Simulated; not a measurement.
# Dielectric response of BaF2 (110) films, part 2 of 5

How well do thin fluorite BaF2 (110) films screen a perpendicular field?

Plane-wave DFT, PBE, built-in PAW (the session's first sound run).

So far. Step 2 (Relaxation, 12 atoms, units 4): The gap is 5.61 eV, with the valence edge 6.46 eV and the conduction edge 0.85 eV under the upper vacuum level. Step 3 (Atoms held, 12 atoms, units 4, field 0.05 V/Å): The dipole is 0.0398 e·Å, and the gap on the mesh 5.449 eV.

## (4) Single point, 12 atoms, units 4, field -0.05 V/Å

Contents of input.yaml:

```yaml
crystal:
  lattice:
    - [4.38406204, 0.0, 0.0]
    - [0.0, 6.2, 0.0]
    - [0.0, 0.0, 24.576093065]
  atoms:
    - { symbol: Ba, position: [0.5, 0.5, 0.3713585115] }
    - { symbol: F, position: [0.0, 0.7340102338, 0.3668055804] }
    - { symbol: F, position: [0.0, 0.2659897662, 0.3668055804] }
    - { symbol: Ba, position: [0.0, 0.0, 0.4505547355] }
    - { symbol: F, position: [0.5, 0.2525917449, 0.4556847076] }
    - { symbol: F, position: [0.5, 0.7474082551, 0.4556847076] }
    - { symbol: Ba, position: [0.5, 0.5, 0.5494452654] }
    - { symbol: F, position: [0.0, 0.7525917448, 0.5443152922] }
    - { symbol: F, position: [0.0, 0.2474082552, 0.5443152922] }
    - { symbol: Ba, position: [0.0, 0.0, 0.6286414874] }
    - { symbol: F, position: [0.5, 0.2340102336, 0.6331944199] }
    - { symbol: F, position: [0.5, 0.7659897664, 0.6331944199] }
kpoints:
  mp_grid: { grid: [6, 4, 1] }
hamiltonian:
  xc: pbe
scf:
  occupations: { method: fixed }
  convergence: { dr2_threshold: 1.0e-10 }
efield:
  axis: 3
  dipole_correction: true
  ramp_position: 0.97
  ramp_width: 0.06
  amplitude: -0.05
output:
  write_potential: true
  write_density: true
  volumetric_format: npy
```

On the command line:

```bash
$ dft run input.yaml --threads 8 --pin off --max-ram 12288MiB --backend cpu --events-out ev --progress --plain --runs-dir out
```

Numbers of over 12 decimals in the logs are rounded to 6 here.

Output:

```text
[...]
Crystal: 12 atoms, lattice volume = 668.007 Å³
Basis set: ecut = 420 eV, 13069 PW (Γ)
Bands: 60, of which v1, the nominal top of the filled ones, is band 48 counted from 1 (47 counted from 0)
Symmetry: 4 space group operations
k-points: 12 of 24
[...]
k-point 0: bands = [... 44 lower, -3.1596, -3.0452, -3.0006, -2.8675, 2.5821, 2.9041, 3.5752, 4.0552, ... 8 higher]
  k-point 1: bands = [... 44 lower, -3.1412, -3.1059, -3.0087, -2.9794, 2.8312, 3.1461, 3.8444, 4.1759, ... 8 higher]
  k-point 2: bands = [... 44 lower, -3.1865, -3.1093, -3.0763, -2.9769, 3.2867, 3.5822, 3.7812, 4.0861, ... 8 higher]
  k-point 11: bands = [... 44 lower, -3.2168, -3.1953, -3.1472, -3.1226, 4.3280, 4.3417, 4.5153, 4.7336, ... 8 higher]
[key lines of the parts left out:]
SCF converged after 12 iterations
Free energy (F): -30288.257527 eV
Fermi energy:    -2.866650 eV
Dipole field:    D = -0.010771 V/Å  (p = -0.039764 e·Å, saw-weighted, corrected)
```

The job ended after 17 s (8 threads of Arm Neoverse N1, shared host; peak memory 1.9 GiB).

The dipole is -0.0398 e·Å, and the gap on the mesh 5.449 eV.

## (5) Response with the atoms held, 12 atoms, units 4

This step: plane-wave DFT, PBE, built-in PAW; response to a field along the normal, atoms held.

The two fields give this film's response with the atoms held: the electronic part.

This step gave:

* equivalent conductor thickness p/(ε₀AE): 5.294 Å
* distance between the outer atoms: 6.547 Å
* thickness: 8.768 Å

Local field over the applied field, running mean. From the potentials at -0.05 and 0.05 V/Å; running mean over 2.192 Å, taken twice. The local field over applied field by z:

| z (Å) | local field over applied field |
| --- | --- |
| 5 | 0.998 |
| 6 | 0.979 |
| 7 | 0.877 |
| 8 | 0.665 |
| 9 | 0.469 |
| 10 | 0.398 |
| 11 | 0.412 |
| 12 | 0.437 |
| 13 | 0.428 |
| 14 | 0.401 |
| 15 | 0.412 |
| 16 | 0.540 |
| 17 | 0.763 |
| 18 | 0.935 |
| 19 | 0.992 |
| 20 | 0.999 |

Electrons, planar mean, per unit field. Induced electron density against z:

z (Å), induced electron density (e/Å³ per V/Å) and a bar from the least value:
```
      4.5    0.00000 ################
      5.0    0.00000 ################
      5.5    0.00001 ################
      6.0    0.00005 ################
      6.5    0.00016 ################
      7.0    0.00047 ##################
      7.5    0.00132 ######################
      8.0    0.00290 ##############################
      8.5    0.00249 ############################
      9.0    0.00049 ##################
      9.5   -0.00149 ########
     10.0   -0.00070 ############
     10.5    0.00178 ########################
     11.0   -0.00015 ###############
     11.5   -0.00105 ##########
     12.0   -0.00196 ######
     12.5    0.00151 #######################
     13.0    0.00158 #######################
     13.5    0.00040 ##################
     14.0   -0.00174 #######
     14.5    0.00019 ################
     15.0    0.00178 ########################
     15.5   -0.00053 #############
     16.0   -0.00198 ######
     16.5   -0.00310 
     17.0   -0.00153 ########
     17.5   -0.00055 #############
     18.0   -0.00018 ###############
     18.5   -0.00006 ###############
     19.0   -0.00002 ###############
     19.5   -0.00001 ###############
     20.0    0.00000 ################
```

By hand: between -0.05 and 0.05 V/Å the dipole changes by 0.07952 e·Å, a slope of 0.7952 e·Å²/V. A perfect conductor of thickness t has p = ε₀AEt, so t = 180.95 × 0.7952 / 27.181 = 5.29 Å (e/ε₀ = 180.95 V·Å, A in Å²).

The induced dipole is that of a conductor 5.29 Å thick.

## (6) Relaxing in the field, 12 atoms, field 0.05 V/Å

This step: plane-wave DFT, PBE, built-in PAW.

Now the atoms may follow the field. A weak field makes forces of meV/Å to tens of meV/Å, so the force tolerance is set well below the usual one.

input.yaml: that of step 4 with these lines changed.

```diff
@@ -30,3 +30,6 @@
   ramp_width: 0.06
-  amplitude: -0.05
+  amplitude: 0.05
+relax:
+  f_tol: 0.0006
+  max_steps: 70
 output:
```

Output:

```text
[...]
Crystal: 12 atoms, lattice volume = 668.007 Å³
Basis set: ecut = 420 eV, 13069 PW (Γ), exchange–correlation on 60×90×360 points (8 copies of the dense FFT grid, shifted against one another)
Bands: 60, of which v1, the nominal top of the filled ones, is band 48 counted from 1 (47 counted from 0)
Symmetry: 4 space group operations
k-points: 12 of 24
[...]
SCF iter   1: F=—  HF=-30297.126294 eV  |F-HF|=—  |Δ(HF+E_count)|=         —  Δρ=6.12e-2  dr2=2.81e1  ethr=3.10e-3  p=0.072 e·Å  D=1.96e-2 V/Å  ΔV_dip=-0.48 eV  dr2_dipole=6.37e-4  V_vac-E_F(+/−)=13.87/13.23 eV  ⟨swp⟩=6.8  Hψ=2678  notcnv=0  defer=119
[...]
SCF iter  12: F=-30288.257450 eV  HF=-30288.257450 eV  |F-HF|=1.46e-10  |Δ(HF+E_count)|=  5.06e-10  Δρ=1.74e-7  dr2=8.73e-11  ethr=1.00e-12  p=0.040 e·Å  D=1.08e-2 V/Å  ΔV_dip=-0.26 eV  dr2_dipole=8.01e-14  V_vac-E_F(+/−)=6.81/5.95 eV  ⟨swp⟩=7.0  Hψ=3904  notcnv=0
SCF 1 converged in 12 iterations: F = -30288.257450 eV  dr2 = 8.73e-11
[...]
relax step   1: F+E_penalty+E_count = -30288.25744965 eV  Δ(F+E_penalty+E_count) = +0.000e0 eV  max|allowed force component| = 5.509e-2 eV/Å  Δτ_max = 0.0000 Å  (12 SCF iters, accepted)
[...]
SCF iter   9: F=-30288.251890 eV  HF=-30288.251890 eV  |F-HF|=3.27e-11  |Δ(HF+E_count)|=  4.00e-10  Δρ=1.62e-7  dr2=7.12e-11  ethr=1.00e-12  p=0.138 e·Å  D=3.73e-2 V/Å  ΔV_dip=-0.92 eV  dr2_dipole=2.49e-14  V_vac-E_F(+/−)=6.37/6.17 eV  ⟨swp⟩=6.0  Hψ=3645  notcnv=0
SCF 2 converged in 9 iterations: F = -30288.251890 eV  dr2 = 7.12e-11
[...]
relax step   2: F+E_penalty+E_count = -30288.25188963 eV  Δ(F+E_penalty+E_count) = +5.560e-3 eV  max|allowed force component| = 1.805e-1 eV/Å  Δτ_max = 0.0185 Å  (9 SCF iters, rejected (line search))
SCF iter   1: F=—  HF=-30288.261675 eV  |F-HF|=—  |Δ(HF+E_count)|=         —  Δρ=4.19e-4  dr2=6.37e-3  ethr=6.70e-5  p=0.138 e·Å  D=3.73e-2 V/Å  ΔV_dip=-0.92 eV  dr2_dipole=3.41e-3  V_vac-E_F(+/−)=6.40/6.20 eV  ⟨swp⟩=5.5  Hψ=1459  notcnv=0  defer=120
[...]
SCF iter   9: F=-30288.258030 eV  HF=-30288.258030 eV  |F-HF|=5.82e-11  |Δ(HF+E_count)|=  3.38e-10  Δρ=8.68e-8  dr2=3.04e-11  ethr=1.00e-12  p=0.063 e·Å  D=1.71e-2 V/Å  ΔV_dip=-0.42 eV  dr2_dipole=8.27e-13  V_vac-E_F(+/−)=6.79/6.09 eV  ⟨swp⟩=6.0  Hψ=3622  notcnv=0
SCF 3 converged in 9 iterations: F = -30288.258030 eV  dr2 = 3.04e-11
relax step   3: F+E_penalty+E_count = -30288.25803031 eV  Δ(F+E_penalty+E_count) = -5.807e-4 eV  max|allowed force component| = 4.252e-4 eV/Å  Δτ_max = 0.0045 Å  (9 SCF iters, accepted)
NSCF: frozen V_eff on 12 k-points
the band table was solved once a step of the walk had ended and its energy, with any forces and stress, was formed, with the checks that follow a solve (4417 applications of the Hamiltonian). They found nothing against the state; the energy, forces and stress were not computed again (output.eigenvalues in the input reference)
[...]
SCF converged after 9 iterations
[...]
Free energy (F): -30288.258030 eV
[...]
Internal energy: -30288.258030 eV  (E = F + TS)
E sigma→0 (E₀):  -30288.258030 eV
Fermi energy:    -2.922362 eV
Dipole field:    D = 0.017065 V/Å  (p = 0.062997 e·Å, saw-weighted, corrected)
Work function:   not extracted (applied field tilts the vacuum); planar V_es + V_field profile in the machine report
[...]
--- Forces (eV/Å), atoms counted from 1 ---
  atom   1  Ba     0.00000000    -0.00000000    -0.00039352
  atom   2  F      0.00000000     0.00000849    -0.00029984
  atom   3  F      0.00000000    -0.00000849    -0.00029984
  atom   4  Ba     0.00000000     0.00000000     0.00019346
  atom   5  F      0.00000000    -0.00034121     0.00009102
  atom   6  F      0.00000000     0.00034121     0.00009102
  atom   7  Ba     0.00000000    -0.00000000    -0.00019201
  atom   8  F      0.00000000     0.00011417    -0.00004388
  atom   9  F      0.00000000    -0.00011417    -0.00004388
  atom  10  Ba     0.00000000     0.00000000     0.00004600
  atom  11  F      0.00000000    -0.00026166     0.00042505
  atom  12  F      0.00000000     0.00026166     0.00042505
  max |Σ_I F_I| component: 1.36e-6 eV/Å
--- Band table (eV; the first three rows and the last of 12) ---
  k-point 0: bands = [... 44 lower, -3.1248, -3.0984, -2.9456, -2.9226, 2.6413, 2.8453, 3.6142, 4.0704, ... 8 higher]
  k-point 1: bands = [... 44 lower, -3.0879, -3.0618, -3.0541, -3.0324, 2.8971, 3.0798, 3.8854, 4.2138, ... 8 higher]
  k-point 2: bands = [... 44 lower, -3.1432, -3.1212, -3.0560, -3.0299, 3.3576, 3.5107, 3.8524, 4.0141, ... 8 higher]
  k-point 11: bands = [... 44 lower, -3.2125, -3.1987, -3.1924, -3.1795, 4.3411, 4.3503, 4.5807, 4.6937, ... 8 higher]
--- Relaxed structure (3 steps of the walk, 2 accepted, 0 SCFs on fresh bases) ---
  F+E_penalty+E_count = -30288.25803031 eV   max|allowed force component| = 4.252e-4 eV/Å
  atoms:
    - { symbol: Ba, position: [0.5, 0.500000, 0.371541] }
    - { symbol: F, position: [0.0, 0.734090, 0.366679] }
    - { symbol: F, position: [0.0, 0.265910, 0.366679] }
    - { symbol: Ba, position: [0.0, 0, 0.450690] }
    - { symbol: F, position: [0.5, 0.252468, 0.455658] }
    - { symbol: F, position: [0.5, 0.747532, 0.455658] }
    - { symbol: Ba, position: [0.5, 0.500000, 0.549565] }
    - { symbol: F, position: [0.0, 0.752678, 0.544300] }
    - { symbol: F, position: [0.0, 0.247322, 0.544300] }
    - { symbol: Ba, position: [0.0, 0, 0.628817] }
    - { symbol: F, position: [0.5, 0.233936, 0.633056] }
    - { symbol: F, position: [0.5, 0.766064, 0.633056] }
```

Elapsed: 34 s, on 8 threads; peak memory 1.8 GiB; 4.4 min of CPU time.

Hardly anything moved in the relaxation; the energy changed by under 0.2 meV an atom.

This step gave:

| Quantity | Value |
| --- | --- |
| gap on the k-mesh | 5.564 eV |
| dipole along the normal | 0.06300 e·Å |

The relaxation took 3 steps and lowered the energy by 5.8e-4 eV; the largest force on the free atoms ends at 4.2e-4 eV/Å.

The dipole is 0.0630 e·Å, and the gap on the mesh 5.564 eV.

## (7) Relaxing in the field, 12 atoms, field -0.05 V/Å

The opposite sign, again from the field-free geometry; the difference of the two cancels what relaxes without a field.

input.yaml: that of step 6 with these lines changed.

```diff
@@ -30,3 +30,3 @@
   ramp_width: 0.06
-  amplitude: 0.05
+  amplitude: -0.05
 relax:
```

Output:

```text
[...]
Crystal: 12 atoms, lattice volume = 668.007 Å³
Basis set: ecut = 420 eV, 13069 PW (Γ), exchange–correlation on 60×90×360 points (8 copies of the dense FFT grid, shifted against one another)
Bands: 60, of which v1, the nominal top of the filled ones, is band 48 counted from 1 (47 counted from 0)
Symmetry: 4 space group operations
k-points: 12 of 24
[...]
- { symbol: Ba, position: [0.0, 0, 0.450435] }
    - { symbol: F, position: [0.5, 0.252678, 0.455700] }
    - { symbol: F, position: [0.5, 0.747322, 0.455700] }
    - { symbol: Ba, position: [0.5, 0.500000, 0.549310] }
    - { symbol: F, position: [0.0, 0.752468, 0.544342] }
    - { symbol: F, position: [0.0, 0.247532, 0.544342] }
    - { symbol: Ba, position: [0.0, 0, 0.628459] }
    - { symbol: F, position: [0.5, 0.234090, 0.633321] }
    - { symbol: F, position: [0.5, 0.765910, 0.633321] }
[key lines of the parts left out:]
SCF converged after 9 iterations
Free energy (F): -30288.258030 eV
Fermi energy:    -2.922362 eV
Dipole field:    D = -0.017065 V/Å  (p = -0.062997 e·Å, saw-weighted, corrected)
```

Run time: 34 s. Hardware: 8 threads; peak memory 1.8 GiB; 4.4 min of CPU time.

No atom moved by 0.005 Å in the relaxation.

The relaxation took 3 steps and lowered the energy by 5.8e-4 eV; the largest force on the free atoms ends at 4.2e-4 eV/Å.

The dipole is -0.0630 e·Å, and the gap on the mesh 5.564 eV.

## (8) Response with the atoms relaxed, 12 atoms, units 4

This step: plane-wave DFT, PBE, built-in PAW; response to a field along the normal, atoms relaxed.

The two relaxed runs give the static response.

This step gave:

| Quantity | Value |
| --- | --- |
| equivalent conductor thickness p/(ε₀AE) | 8.388 Å |

Local field over the applied field, running mean. From the potentials at -0.05 and 0.05 V/Å; running mean over 2.192 Å, taken twice. Local field over applied field against z:

| z (Å) | local field over applied field |
| --- | --- |
| 5 | 0.998 |
| 6 | 0.993 |
| 7 | 0.834 |
| 8 | 0.459 |
| 9 | 0.103 |
| 10 | -0.0591 |
| 11 | 0.0773 |
| 12 | 0.259 |
| 13 | 0.189 |
| 14 | 0.0239 |
| 15 | -0.0592 |
| 16 | 0.217 |
| 17 | 0.662 |
| 18 | 0.923 |
| 19 | 0.995 |
| 20 | 0.999 |

The induced dipole is that of a conductor 8.39 Å thick.

## (9) Relaxation, 18 atoms, units 6

This step: plane-wave DFT, PBE, built-in PAW.

System of this step: BaF2 (110), 6 units. The cell holds 18 atoms: 6 Ba and 12 F. Its edges and angles: a = 4.384 Å, b = 6.200 Å, c = 28.960 Å, α = 90.0°, β = 90.0°, γ = 90.0°. It derives from BaF2 (fluorite BaF2). Vacuum lies along c.

The next thickness, treated alike, so that differences show the interior and the faces cancel.

Contents of input.yaml:

```yaml
crystal:
  lattice:
    - [4.38406204, 0.0, 0.0]
    - [0.0, 6.2, 0.0]
    - [0.0, 0.0, 28.9601551084]
  atoms:
    - { symbol: Ba, position: [0.5, 0.5, 0.3107718162] }
    - { symbol: F, position: [0.0, 0.75, 0.3107718162] }
    - { symbol: F, position: [0.0, 0.25, 0.3107718162] }
    - { symbol: Ba, position: [0.0, 0.0, 0.3864630897] }
    - { symbol: F, position: [0.5, 0.25, 0.3864630897] }
    - { symbol: F, position: [0.5, 0.75, 0.3864630897] }
    - { symbol: Ba, position: [0.5, 0.5, 0.4621543632] }
    - { symbol: F, position: [0.0, 0.75, 0.4621543632] }
    - { symbol: F, position: [0.0, 0.25, 0.4621543632] }
    - { symbol: Ba, position: [0.0, 0.0, 0.5378456368] }
    - { symbol: F, position: [0.5, 0.25, 0.5378456368] }
    - { symbol: F, position: [0.5, 0.75, 0.5378456368] }
    - { symbol: Ba, position: [0.5, 0.5, 0.6135369103] }
    - { symbol: F, position: [0.0, 0.75, 0.6135369103] }
    - { symbol: F, position: [0.0, 0.25, 0.6135369103] }
    - { symbol: Ba, position: [0.0, 0.0, 0.6892281838] }
    - { symbol: F, position: [0.5, 0.25, 0.6892281838] }
    - { symbol: F, position: [0.5, 0.75, 0.6892281838] }
kpoints:
  mp_grid: { grid: [6, 4, 1] }
hamiltonian:
  xc: pbe
scf:
  occupations: { method: fixed }
  convergence: { dr2_threshold: 1.0e-09 }
efield:
  axis: 3
  dipole_correction: true
  ramp_position: 0.97
  ramp_width: 0.06
relax:
  f_tol: 0.003
  max_steps: 100
output:
  eigenvalues: true
  write_potential: true
  write_density: true
  volumetric_format: npy
  elf: true
```

Output:

```text
[...]
Crystal: 18 atoms, lattice volume = 787.171 Å³
Basis set: ecut = 420 eV, 15419 PW (Γ), exchange–correlation on 60×90×400 points (8 copies of the dense FFT grid, shifted against one another)
Bands: 90, of which v1, the nominal top of the filled ones, is band 72 counted from 1 (71 counted from 0)
Symmetry: 4 space group operations
k-points: 12 of 24
[...]
- { symbol: F, position: [0.500000, 0.748682, 0.538890] }
    - { symbol: Ba, position: [0.500000, 0.5, 0.617878] }
    - { symbol: F, position: [-6.513455172619187e-19, 0.752853, 0.614702] }
    - { symbol: F, position: [-2.0344151996590215e-19, 0.247147, 0.614702] }
[...]
- { symbol: F, position: [0.500000, 0.234062, 0.689566] }
    - { symbol: F, position: [0.500000, 0.765938, 0.689566] }
[key lines of the parts left out:]
SCF converged after 8 iterations
Free energy (F): -45433.052998 eV
Fermi energy:    -1.905939 eV
Dipole field:    D = 0.000000 V/Å  (p = 0.000000 e·Å, saw-weighted, corrected)
Work function:   Φ+ = 6.3910 eV   Φ− = 6.3910 eV
```

Run time: 2.7 min. Hardware: 8 threads; peak memory 2.9 GiB.

Step by step:

| step | energy less that of the first step (eV) | largest force component (eV/Å) |
| --- | --- | --- |
| 1 | 0.0000 | 0.6405 |
| 2 | 0.0040 | 0.9710 |
| 3 | -0.2210 | 0.2089 |
| 4 | -0.2202 | 0.2148 |
| 5 | -0.2294 | 0.0192 |
| 6 | -0.2298 | 0.0030 |

Relaxation steps 2, 4 were tried and not accepted.

Forces are held to the 4 operations that the run works with; a distortion that breaks them can't arise in this run.

The atoms that moved most (Å):

| atom | dx | dy | dz | length |
| --- | --- | --- | --- | --- |
| Ba4 | 0.000 | 0.000 | -0.126 | 0.126 |
| Ba13 | 0.000 | 0.000 | 0.126 | 0.126 |
| F2 | 0.000 | -0.099 | -0.010 | 0.099 |
| F3 | 0.000 | 0.099 | -0.010 | 0.099 |
| F17 | 0.000 | -0.099 | 0.010 | 0.099 |
| F18 | 0.000 | 0.099 | 0.010 | 0.099 |
| Ba1 | 0.000 | 0.000 | 0.081 | 0.081 |
| Ba16 | 0.000 | 0.000 | -0.081 | 0.081 |

Final coordinates:

```cif
data_structure
_symmetry_space_group_name_H-M 'P 1'
_symmetry_Int_Tables_number 1
_cell_length_a 4.3841
_cell_length_b 6.2000
_cell_length_c 28.9602
_cell_angle_alpha 90.000
_cell_angle_beta 90.000
_cell_angle_gamma 90.000
_cell_volume 787.17
loop_
_atom_site_label
_atom_site_type_symbol
_atom_site_fract_x
_atom_site_fract_y
_atom_site_fract_z
_atom_site_occupancy
Ba1 Ba 0.50000 0.50000 0.31358 1
F2 F 0.00000 0.73406 0.31043 1
F3 F 0.00000 0.26594 0.31043 1
Ba4 Ba 0.00000 0.00000 0.38212 1
F5 F 0.50000 0.25285 0.38530 1
F6 F 0.50000 0.74715 0.38530 1
Ba7 Ba 0.50000 0.50000 0.46303 1
F8 F 0.00000 0.75132 0.46111 1
F9 F 0.00000 0.24868 0.46111 1
Ba10 Ba 0.00000 0.00000 0.53697 1
F11 F 0.50000 0.25132 0.53889 1
F12 F 0.50000 0.74868 0.53889 1
Ba13 Ba 0.50000 0.50000 0.61788 1
F14 F 0.00000 0.75285 0.61470 1
F15 F 0.00000 0.24715 0.61470 1
Ba16 Ba 0.00000 0.00000 0.68642 1
F17 F 0.50000 0.23406 0.68957 1
F18 F 0.50000 0.76594 0.68957 1
```

The relaxation took 6 steps and lowered the energy by 0.23 eV; the largest force on the free atoms ends at 0.0030 eV/Å.

The gap is 5.59 eV, with the valence edge 6.39 eV and the conduction edge 0.80 eV under the upper vacuum level.

[end of part 2 of 5]

[Logs are printed without paths, hosts, clocks, repeated set-up lines and the standing remarks that a program may print on its own settings, such as how far it seeks lower states.]

[Hosts, paths, dates, database ids (printed as entryN), source tags and the programs' standing remarks are cut or masked in the printed files.]

[Maps of the electrostatic potential energy from the program leave out the sawtooth potential of an applied field or a dipole correction, so their vacuum need not be flat; planar profiles and work functions include it.]
